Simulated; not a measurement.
# H on Al(100): change of the work function

How does H on the hollow site change the work function of Al(100) as the layer fills?

Program: an electronic-structure code. Level of theory: plane-wave DFT, PBE, built-in PAW. Results are calculated unless marked as measured.

This is a report of a sequence of runs, with most program output left out.

## (1) The starting structure

The cell holds 4 atoms: 4 Al. Cell: a = 2.864 Å, b = 2.864 Å, c = 24.075 Å, α = 90.0°, β = 90.0°, γ = 90.0°. Vacuum lies along c.

## (2) The clean slab

The bare slab comes first, as the zero from which every change is counted. The two lowest layers are held at bulk places and the upper ones relax. The dipole correction removes the false field that a one-sided slab makes across the periodic vacuum, so each face gets a flat vacuum level of its own.

The input, input.yaml:

```yaml
crystal:
  lattice:
    - [2.8637824638, 0.0, 0.0]
    - [0.0, 2.8637824638, 0.0]
    - [0.0, 0.0, 24.075]
  atoms:
    - { symbol: Al, position: [0.5, 0.5, 0.3738317757] }
    - { symbol: Al, position: [0.0, 0.0, 0.4579439252] }
    - { symbol: Al, position: [0.5, 0.5, 0.5420560748] }
    - { symbol: Al, position: [0.0, 0.0, 0.6261682243] }
kpoints:
  mp_grid: { grid: [12, 12, 1] }
hamiltonian:
  xc: pbe
scf:
  occupations: { method: fermi_dirac, width: 0.1 }
  convergence: { dr2_threshold: 1.0e-08 }
efield:
  axis: 3
  dipole_correction: true
  ramp_position: 0.97
  ramp_width: 0.06
relax:
  f_tol: 0.02
  max_steps: 60
  constraints: [{ sites: [0, 1] }]
output:
  write_potential: true
  write_density: true
  volumetric_format: npy
```

Started as:

```bash
$ dft run input.yaml --threads 2 --pin off --max-ram 4096MiB --backend cpu --events-out ev --progress --plain --runs-dir out
```

The job ended after 6.2 s (2 threads of Arm Neoverse V1, shared host; peak memory 0.37 GiB; 12 s of CPU time).

The steps of the relaxation:

| step | energy less that of the first step (eV) | largest force component (eV/Å) |
| --- | --- | --- |
| 1 | 0.0000 | 0.0860 |
| 2 | -0.0007 | 0.0199 |

The run keeps the 8 symmetry operations that it works with, so distortions that break them were not tested.

The atoms that moved most (Å):

```csv
atom,dx,dy,dz,length
Al3,0.000,0.000,-0.016,0.016
Al4,0.000,0.000,0.011,0.011
```

Numbers from this step:

```yaml
energy_at_zero_smearing: -2149.0408 eV
work_function_upper_face: 4.293 eV
dipole_along_the_normal: 3.97e-4 e·Å
```

Running mean over 2.025 Å of the planar mean; the ramp of the sawtooth is left out. The electron's electrostatic potential energy less the Fermi level by z:

z (Å), electron's electrostatic potential energy less the Fermi level (eV) and a bar from the least value:
```
      3.0       4.30 ##############################
      3.5       4.30 ##############################
      4.0       4.30 ##############################
      4.5       4.30 ##############################
      5.0       4.30 ##############################
      5.5       4.28 ##############################
      6.0       4.23 ##############################
      6.5       4.06 #############################
      7.0       3.50 ###########################
      7.5       1.87 ######################
      8.0      -0.52 ##############
      8.5      -2.83 ######
      9.0      -4.18 #
      9.5      -4.50 
     10.0      -4.56 
     10.5      -4.57 
     11.0      -4.58 
     11.5      -4.61 
     12.0      -4.62 
     12.5      -4.61 
     13.0      -4.56 
     13.5      -4.49 
     14.0      -4.45 #
     14.5      -4.42 #
     15.0      -4.25 #
     15.5      -3.15 #####
     16.0      -0.94 ############
     16.5       1.48 #####################
     17.0       3.30 ###########################
     17.5       4.00 #############################
     18.0       4.21 ##############################
     18.5       4.27 ##############################
     19.0       4.29 ##############################
     19.5       4.29 ##############################
     20.0       4.29 ##############################
     20.5       4.29 ##############################
     21.0       4.29 ##############################
```

The relaxation took 2 steps and lowered the energy by 7.4e-4 eV; the largest force on the free atoms ends at 0.020 eV/Å.

The work function of the upper face is 4.29 eV.

## (3) The covered slab, k-mesh 4×4×1, coverage 0.111 ML

System of this step: Al36H (H/Al(100)). The cell holds 37 atoms: 36 Al and 1 H. Cell: a = 8.591 Å, b = 8.591 Å, c = 24.686 Å, α = 90.0°, β = 90.0°, γ = 90.0°. Vacuum lies along c.

The clean slab as it ended is repeated in the plane and the adsorbate is set on one face; the cell's size fixes the coverage, and the k-mesh shrinks with it to keep the sampling density about even. Adsorbate and upper layers relax, since the dipole depends on the height.

The input, input.yaml:

```yaml
crystal:
  lattice:
    - [8.5913473914, 0.0, 0.0]
    - [0.0, 8.5913473914, 0.0]
    - [0.0, 0.0, 24.6858901531]
  atoms:
    - { symbol: Al, position: [0.1666666667, 0.1666666667, 0.364580736] }
    - { symbol: Al, position: [0.0, 0.0, 0.4466114015] }
    - { symbol: Al, position: [0.1666666667, 0.1666666667, 0.5280073845] }
    - { symbol: Al, position: [0.0, 0.0, 0.6111138816] }
    - { symbol: Al, position: [0.1666666667, 0.5, 0.364580736] }
    - { symbol: Al, position: [0.0, 0.3333333333, 0.4466114015] }
    - { symbol: Al, position: [0.1666666667, 0.5, 0.5280073845] }
    - { symbol: Al, position: [0.0, 0.3333333333, 0.6111138816] }
[... 25 atom lines left out ...]
    - { symbol: Al, position: [0.6666666667, 0.6666666667, 0.4466114015] }
    - { symbol: Al, position: [0.8333333333, 0.8333333333, 0.5280073845] }
    - { symbol: Al, position: [0.6666666667, 0.6666666667, 0.6111138816] }
    - { symbol: H, position: [0.1666666667, 0.1666666667, 0.635419264] }
kpoints:
  mp_grid: { grid: [4, 4, 1] }
hamiltonian:
  xc: pbe
scf:
  occupations: { method: fermi_dirac, width: 0.1 }
  convergence: { dr2_threshold: 1.0e-08 }
efield:
  axis: 3
  dipole_correction: true
  ramp_position: 0.97
  ramp_width: 0.06
relax:
  f_tol: 0.02
  max_steps: 60
  constraints:
    - { sites: [0, 1, 4, 5, 8, 9, 12, 13, 16, 17, 20, 21, 24, 25, 28, 29, 32, 33] }
output:
  write_potential: true
  write_density: true
  volumetric_format: npy
```

Run time: 2.6 min. Hardware: 2 threads; peak memory 2.2 GiB; 5 min of CPU time.

Relaxation path:

| step | energy less that of the first step (eV) | largest force component (eV/Å) |
| --- | --- | --- |
| 1 | 0.0000 | 0.2169 |
| 2 | -0.0182 | 0.1066 |
| 3 | -0.0218 | 0.0089 |

The run keeps the 8 symmetry operations that it works with, so distortions that break them were not tested.

The atoms that moved most (Å):

```csv
atom,dx,dy,dz,length
H37,0.000,0.000,0.133,0.133
Al3,0.000,0.000,-0.031,0.031
Al15,0.002,0.000,0.018,0.018
Al7,0.000,0.002,0.018,0.018
Al27,-0.002,0.000,0.018,0.018
Al11,0.000,-0.002,0.018,0.018
Al28,0.000,-0.001,0.015,0.015
Al12,-0.001,0.000,0.015,0.015
```

The relaxed structure:

```xyz
37
Lattice="8.5913 0.0000 0.0000 0.0000 8.5913 0.0000 0.0000 0.0000 24.6859" Properties=species:S:1:pos:R:3
Al    1.4319    1.4319    9.0000
Al    0.0000    0.0000   11.0250
Al    1.4319    1.4319   13.0034
Al    0.0047    0.0047   15.0902
Al    1.4319    4.2957    9.0000
Al    0.0000    2.8638   11.0250
Al    1.4319    4.2980   13.0522
Al    0.0047    2.8590   15.0902
Al    1.4319    7.1595    9.0000
Al    0.0000    5.7276   11.0250
Al    1.4319    7.1571   13.0522
Al   -0.0006    5.7276   15.1009
Al    4.2957    1.4319    9.0000
Al    2.8638    0.0000   11.0250
Al    4.2980    1.4319   13.0522
Al    2.8590    0.0047   15.0902
Al    4.2957    4.2957    9.0000
Al    2.8638    2.8638   11.0250
Al    4.2992    4.2992   13.0352
Al    2.8590    2.8590   15.0902
Al    4.2957    7.1595    9.0000
Al    2.8638    5.7276   11.0250
Al    4.2992    7.1559   13.0352
Al    2.8644    5.7276   15.1009
Al    7.1595    1.4319    9.0000
Al    5.7276    0.0000   11.0250
Al    7.1571    1.4319   13.0522
Al    5.7276   -0.0006   15.1009
Al    7.1595    4.2957    9.0000
Al    5.7276    2.8638   11.0250
Al    7.1559    4.2992   13.0352
Al    5.7276    2.8644   15.1009
Al    7.1595    7.1595    9.0000
Al    5.7276    5.7276   11.0250
Al    7.1559    7.1559   13.0352
Al    5.7276    5.7276   15.0835
H     1.4319    1.4319   15.8188
```

Numbers from this step:

```yaml
energy_at_zero_smearing: -19356.7745 eV
work_function_upper_face: 4.266 eV
work_function_lower_face: 4.327 eV
dipole_along_the_normal: 0.02498 e·Å
step_between_the_vacuum_levels: -0.06125 eV
```

Running mean over 2.025 Å of the planar mean; the ramp of the sawtooth is left out. The electron's electrostatic potential energy less the Fermi level by z:

z (Å), electron's electrostatic potential energy less the Fermi level (eV) and a bar from the least value:
```
      3.5       4.33 ##############################
      4.0       4.33 ##############################
      4.5       4.33 ##############################
      5.0       4.32 ##############################
      5.5       4.31 ##############################
      6.0       4.26 ##############################
      6.5       4.09 #############################
      7.0       3.53 ###########################
      7.5       1.90 ######################
      8.0      -0.50 ##############
      8.5      -2.81 ######
      9.0      -4.16 #
      9.5      -4.49 
     10.0      -4.54 
     10.5      -4.56 
     11.0      -4.57 
     11.5      -4.58 
     12.0      -4.59 
     12.5      -4.58 
     13.0      -4.54 
     13.5      -4.46 
     14.0      -4.43 #
     14.5      -4.43 #
     15.0      -4.34 #
     15.5      -3.33 ####
     16.0      -1.12 ############
     16.5       1.31 ####################
     17.0       3.24 ##########################
     17.5       3.96 #############################
     18.0       4.18 ##############################
     18.5       4.24 ##############################
     19.0       4.26 ##############################
     19.5       4.26 ##############################
     20.0       4.27 ##############################
     20.5       4.27 ##############################
     21.0       4.27 ##############################
     21.5       4.27 ##############################
```

The relaxation took 3 steps and lowered the energy by 0.022 eV; the largest force on the free atoms ends at 0.0089 eV/Å.

The covered face has 4.27 eV, -0.03 eV against the clean one; the bare back face has moved by +0.03 eV, a measure of how thin the slab is.

## (4) Adsorbate added, k-mesh 6×6×1, coverage 0.25 ML

System of this step: Al16H (H/Al(100)). The cell holds 17 atoms: 16 Al and 1 H. Its edges and angles: a = 5.728 Å, b = 5.728 Å, c = 24.686 Å, α = 90.0°, β = 90.0°, γ = 90.0°. Vacuum lies along c.

Another coverage, to see how the dipoles act on each other as their distance changes.

The input, input.yaml:

```yaml
crystal:
  lattice:
    - [5.7275649276, 0.0, 0.0]
    - [0.0, 5.7275649276, 0.0]
    - [0.0, 0.0, 24.6858901531]
  atoms:
    - { symbol: Al, position: [0.25, 0.25, 0.364580736] }
    - { symbol: Al, position: [0.0, 0.0, 0.4466114015] }
    - { symbol: Al, position: [0.25, 0.25, 0.5280073845] }
    - { symbol: Al, position: [0.0, 0.0, 0.6111138816] }
    - { symbol: Al, position: [0.25, 0.75, 0.364580736] }
    - { symbol: Al, position: [0.0, 0.5, 0.4466114015] }
    - { symbol: Al, position: [0.25, 0.75, 0.5280073845] }
    - { symbol: Al, position: [0.0, 0.5, 0.6111138816] }
    - { symbol: Al, position: [0.75, 0.25, 0.364580736] }
    - { symbol: Al, position: [0.5, 0.0, 0.4466114015] }
    - { symbol: Al, position: [0.75, 0.25, 0.5280073845] }
    - { symbol: Al, position: [0.5, 0.0, 0.6111138816] }
    - { symbol: Al, position: [0.75, 0.75, 0.364580736] }
    - { symbol: Al, position: [0.5, 0.5, 0.4466114015] }
    - { symbol: Al, position: [0.75, 0.75, 0.5280073845] }
    - { symbol: Al, position: [0.5, 0.5, 0.6111138816] }
    - { symbol: H, position: [0.25, 0.25, 0.635419264] }
kpoints:
  mp_grid: { grid: [6, 6, 1] }
hamiltonian:
  xc: pbe
scf:
  occupations: { method: fermi_dirac, width: 0.1 }
  convergence: { dr2_threshold: 1.0e-08 }
efield:
  axis: 3
  dipole_correction: true
  ramp_position: 0.97
  ramp_width: 0.06
relax:
  f_tol: 0.02
  max_steps: 60
  constraints: [{ sites: [0, 1, 4, 5, 8, 9, 12, 13] }]
output:
  dos: { projected: true, e_range: [-8, 4] }
  write_potential: true
  write_density: true
  volumetric_format: npy
  elf: true
```

The job ended after 47 s (2 threads; peak memory 0.93 GiB).

Step by step:

| step | energy less that of the first step (eV) | largest force component (eV/Å) |
| --- | --- | --- |
| 1 | 0.0000 | 0.2269 |
| 2 | -0.0162 | 0.1124 |
| 3 | -0.0201 | 0.0137 |

Forces are held to the 8 operations that the run works with; a distortion that breaks them can't arise in this run.

The atoms that moved most (Å):

```
atom      dx      dy      dz  length
 H17   0.000   0.000   0.131   0.131
 Al3   0.000   0.000  -0.024   0.024
Al11   0.000   0.000   0.019   0.019
 Al7   0.000   0.000   0.019   0.019
Al12   0.001  -0.001   0.011   0.011
Al16   0.001   0.001   0.011   0.011
 Al4  -0.001  -0.001   0.011   0.011
 Al8  -0.001   0.001   0.011   0.011
```

Final coordinates:

```xyz
17
Lattice="5.7276 0.0000 0.0000 0.0000 5.7276 0.0000 0.0000 0.0000 24.6859" Properties=species:S:1:pos:R:3
Al    1.4319    1.4319    9.0000
Al    0.0000    0.0000   11.0250
Al    1.4319    1.4319   13.0104
Al   -0.0006   -0.0006   15.0968
Al    1.4319    4.2957    9.0000
Al    0.0000    2.8638   11.0250
Al    1.4319    4.2957   13.0536
Al   -0.0006    2.8644   15.0968
Al    4.2957    1.4319    9.0000
Al    2.8638    0.0000   11.0250
Al    4.2957    1.4319   13.0536
Al    2.8644   -0.0006   15.0968
Al    4.2957    4.2957    9.0000
Al    2.8638    2.8638   11.0250
Al    4.2957    4.2957   13.0249
Al    2.8644    2.8644   15.0968
H     1.4319    1.4319   15.8165
```

Numbers from this step:

| Property | Result |
| --- | --- |
| energy at zero smearing | -8611.5622 eV |
| work function, upper face | 4.200 eV |
| work function, lower face | 4.319 eV |
| dipole along the normal | 0.02149 e·Å |
| step between the vacuum levels | -0.1185 eV |

The density of states has structure finer than the step of the table below, so its rows give means over 0.25 eV, whole bins alone (the curve runs from -8 to 1.98 eV). Peaks (eV: height): -2.230: 11.0, 0.360: 12.0, 0.510: 13.9, 0.840: 11.6, 0.900: 11.2, 1.320: 11.2, 1.560: 14.8.

Table of density of states by energy, zero at the Fermi level; means over each step:

energy (eV), density of states (states/eV a cell) and a bar from the least value:
```
    -7.75        2.7 
    -7.50        4.5 #######
    -7.25        3.2 ##
    -7.00        3.9 #####
    -6.75        4.4 #######
    -6.50        3.5 ###
    -6.25        4.3 ######
    -6.00        5.5 ###########
    -5.75        3.8 ####
    -5.50        4.0 #####
    -5.25        5.0 #########
    -5.00        3.4 ###
    -4.75        4.6 ########
    -4.50        6.8 ################
    -4.25        5.8 ############
    -4.00        5.8 ############
    -3.75        4.4 #######
    -3.50        3.7 ####
    -3.25        6.4 ###############
    -3.00        8.5 #######################
    -2.75        5.8 ############
    -2.50        5.6 ###########
    -2.25        7.3 ##################
    -2.00        5.6 ###########
    -1.75        5.3 ##########
    -1.50        7.8 ####################
    -1.25        6.8 ################
    -1.00        7.8 ####################
    -0.75        8.5 #######################
    -0.50        7.4 ##################
    -0.25        6.7 ################
     0.00        5.3 ##########
     0.25        7.4 ###################
     0.50        8.3 ######################
     0.75        8.5 #######################
     1.00        6.2 ##############
     1.25        9.8 ############################
     1.50       10.4 ##############################
     1.75        6.4 ##############
```

Projected DOS per atom over height of the atomic layer and energy from the Fermi level. Layers: Al4 Al4 Al4 Al4 H from below.

Ten even steps from '0' (0.056 states/eV) to '9' (0.598 states/eV), each cell a mean:
```
65561
99981
84480
95590
64460
76670
96690
94590
64450
76661
66660
65561
43330
55541
56651
33331
33321
35530
23320
24422
24322
12220
```
Columns: height of the atomic layer (Å) from 9 to 15.8 (not evenly spaced); rows upwards: energy from the Fermi level (eV) from -7.96 to 1.95.

Electrostatic potential energy in the ca plane at fractional y = 0.250, with atoms of Al and H within 0.2 Å of it. With pseudopotentials it is smooth inside the atoms' cores, unlike the true potential.

Ten even steps from '0' (-18 eV) to '9' (4 eV), each cell a mean:
```
99876678877788766788877899999999999999999999
98620147888886300368888899999999999999999999
87202105788873022047899999999999999999999999
86115403789872055027899999999999999999999999
87202105788873022047899999999999999999999999
98621147888886311368888899999999999999999999
99876678877788766788877899999999999999999999
99877788877788777888777899999999999999999999
98753467887887533578878899999999999999999999
97400016888874000158887679999999999999999999
86114304789872144037884028999999999999999999
86114304789872144037884028999999999999999999
97400016888874000158887679999999999999999999
98753467887887533678878899999999999999999999
99877788877788777888777899999999999999999999
```
Columns run along c (16.0 Å, from fractional 0.30 to 0.95 of the cell; values clipped at the 3rd and 97th percentile), rows up along a (5.7 Å). Atoms in or near the plane, at fractional coordinates: Al at (0.36, 0.25), Al at (0.53, 0.25), Al at (0.36, 0.75), Al at (0.53, 0.75), H at (0.64, 0.25).

Valence density in the ca plane at fractional y = 0.250, with atoms of Al and H within 0.2 Å of it. It is the smooth field of the valence electrons, not physical close to the nuclei.

Ten steps, logarithmic in the rise over the least value, from '0' (0.00 × 1e-1 e/Å³) to '9' (9.88 × 1e-1 e/Å³), each cell a mean:
```
34566666666666666666666543210000000000000000
34566666666666666666665543210000000000000000
35655566655566655666555432110000000000000000
45554456655566544566554432110000000000000000
35655566655566655666555432110000000000000000
34566666666666666666665543210000000000000000
34566666666666666666666543210000000000000000
34566666666666666666666553210000000000000000
34566666666666666666666654210000000000000000
35665666655666655666667775310000000000000000
35654456655566544566568986310000000000000000
35654456655566544566568986310000000000000000
35665666655666655666667775310000000000000000
34566666666666666666666654210000000000000000
34566666666666666666666553210000000000000000
```
Columns run along c (16.0 Å, from fractional 0.30 to 0.95 of the cell), rows up along a (5.7 Å). Atoms in or near the plane, at fractional coordinates: Al at (0.36, 0.25), Al at (0.53, 0.25), Al at (0.36, 0.75), Al at (0.53, 0.75), H at (0.64, 0.25).

ELF in the ca plane at fractional y = 0.250, with atoms of Al and H within 0.2 Å of it. It is the smooth field of the valence electrons, not physical close to the nuclei.

Ten even steps from '0' (0.00) to '9' (0.99), each cell a mean:
```
46777765555555666666666542100000000000000000
57875555544456544665555432100000000000000000
78731134433345200254333321100000000000000000
78624214322244111144222221000000000000000000
68731134433345200254333321100000000000000000
57875555544456544665555432100000000000000000
46777765555555666666666542100000000000000000
35777665666555566665555542100000000000000000
56777665555556655665445654200000000000000000
67752245433455312554237887410000000000000000
78722124322344111243149999620000000000000000
78722124322344111243149999620000000000000000
67752245433455312554237887410000000000000000
56787665555556656665445653200000000000000000
35777665666555566666565542100000000000000000
```
Columns run along c (16.0 Å, from fractional 0.30 to 0.95 of the cell), rows up along a (5.7 Å). Atoms in or near the plane, at fractional coordinates: Al at (0.36, 0.25), Al at (0.53, 0.25), Al at (0.36, 0.75), Al at (0.53, 0.75), H at (0.64, 0.25).

The relaxation took 3 steps and lowered the energy by 0.020 eV; the largest force on the free atoms ends at 0.014 eV/Å.

By hand: a sheet of dipoles makes a step −p/(ε₀A) in the electron's potential. With e/ε₀ = 180.95 V·Å, p = 0.02149 e·Å and A = 32.80 Å², that is −180.95 × (0.02149) / 32.80 = -0.119 eV, and the two vacuum levels of the run differ by -0.119 eV.

The covered face has 4.20 eV, -0.09 eV against the clean one; the bare back face has moved by +0.02 eV, a measure of how thin the slab is.

(Continued in part 2 of 2.)

[Logs are printed without paths, hosts, clocks, repeated set-up lines and the standing remarks that a program may print on its own settings, such as how far it seeks lower states.]

[Hosts, paths, dates, database ids (printed as entryN), source tags and the programs' standing remarks are cut or masked in the printed files.]

[Maps of the electrostatic potential energy from the program leave out the sawtooth potential of an applied field or a dipole correction, so their vacuum need not be flat; planar profiles and work functions include it.]

[The density of states shown here was stored with 400 of the rows of the run's finer table, so its peaks can read low, often by over a quarter, or be missed, and its means over a window can be off by a tenth or more.]
